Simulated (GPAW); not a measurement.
## Li/Cu(100): dipole along the normal against field, fitted and tested on a withheld row

System: Li/Cu(100), 4 Cu and 1 Li in the cell. Cell as run: a = 2.553, b = 2.553, c = 21.463 Å, angles 90.0, 90.0, 90.0°, 5 atoms. From the study “Li/Cu(100) in an electric field”.

Method: GPAW, PAW setups; slab in vacuum, relaxation; induced dipole against applied field (GPAW 26.7.0). Settings shared by all rows: cutoff 400 eV. The in-plane lattice was kept as typed, which isn't the functional's own and leaves some strain; spin-orbit coupling and temperature are left out.

Computed values, one withheld:

```tsv
field (V/Å)	dipole along the normal (e·Å)
-0.2	-0.0453
-0.1	-0.0049
-0.05	0.0152
0	?
0.05	0.0555
0.1	0.0756
0.2	0.1157
0.3	0.1557
```

What dipole along the normal should the row at field = 0 V/Å hold? Fit a suitable law to the other rows.

**Law.** In a weak field the induced dipole is proportional to the field, so the points should lie on a straight line whose intercept is the permanent dipole. In symbols, p = c0 + c1 F, with dipole along the normal in e·Å.

**Fit.** Least squares on 7 rows: the means are 0.0428571 for F and 0.0525 for the value; the sums about the means are Sxx = 0.182143 and Sxy = 0.073225. So c1 = Sxy/Sxx = 0.40202 and c0 = 0.0525 − c1 × 0.0428571 = 0.035271.

```tsv
field (V/Å)	computed	fit	computed − fit
-0.2	-0.0453	-0.04513	-0.00017
-0.1	-0.0049	-0.00493	0.00003
-0.05	0.0152	0.01517	0.00003
0.05	0.0555	0.05537	0.00013
0.1	0.0756	0.07547	0.00013
0.2	0.1157	0.11568	0.00002
0.3	0.1557	0.15588	-0.00018
```

The slope, 0.402 e Å²/V, is the response of the cell; times 14.40 eV Å it is a polarisability volume α of 5.79 Å³. Over the cell's area of 6.516 Å², 4πα/A = 11.2 Å, which in a slab model is d (1 − 1/ε).

**Prediction.** At field = 0 V/Å the law predicts 0.03527 e·Å. The computed value is 0.0354 e·Å, 0.00013 above the prediction (0.4 % of it). The row lies between fitted rows, so this is an interpolation. The miss is about equal to the rms residual of the fit, 0.00012.

Wall times in the study that this comes from, which may hold more runs than are used here (GPAW, whole script, PBE, LiCu4, 5 atoms, k-mesh 12×12, cutoff 400 eV): 8 runs, 2.8 to 12 min each, on 1 thread of Arm Neoverse V1, shared host.

[Logs are printed without paths, hosts, clocks, repeated set-up lines and the standing remarks that a program may print on its own settings, such as how far it seeks lower states.]

[Hosts, paths, dates, database ids (printed as entryN), source tags and the programs' standing remarks are cut or masked in the printed files.]
